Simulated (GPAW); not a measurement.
Records of electronic-structure calculations.

```
Y2COS MXene monolayer in an electric field
1.0
     3.60840    0.00000    0.00000
    -1.80420    3.12497    0.00000
     0.00000    0.00000   23.50800
S Y C O
1 2 1 1
Direct
  0.33333 0.66667 0.38285
  0.66667 0.33333 0.45259
  0.33333 0.66667 0.58806
  0.00000 0.00000 0.51129
  0.66667 0.33333 0.61715
# method: GPAW, PAW setups; slab in vacuum (and 2 further levels or steps)
# program: GPAW 26.7.0
# settings of one run: mode pw, cutoff 500 eV, PBE, k mesh (9, 9), fermi-dirac smearing, smearing width 0.05 eV, nbands 160, dipole on, probe 6.8 Å, vac 9 Å
# cost: 9 runs, 45 min in all on 1 thread of Arm Neoverse V1, shared host (the runs of this entry)
# notes: The relaxation of atoms and cell ran in a fully periodic cell without the dipole layer, so the atoms of this polar layer felt a small spurious field. The layer’s cell and atoms come from the relaxation; spin-orbit coupling and temperature are left out.
# work function, upper and lower face: 5.175 and 6.805 eV
# dipole along the normal: 0.102 e Å
# induced dipole per field: 0.431 e Å per V/Å
# out-of-plane polarisability per area, α/(ε0 A): 6.92 Å
```

[Logs are printed without paths, hosts, clocks, repeated set-up lines and the standing remarks that a program may print on its own settings, such as how far it seeks lower states.]

[Hosts, paths, dates, database ids (printed as entryN), source tags and the programs' standing remarks are cut or masked in the printed files.]
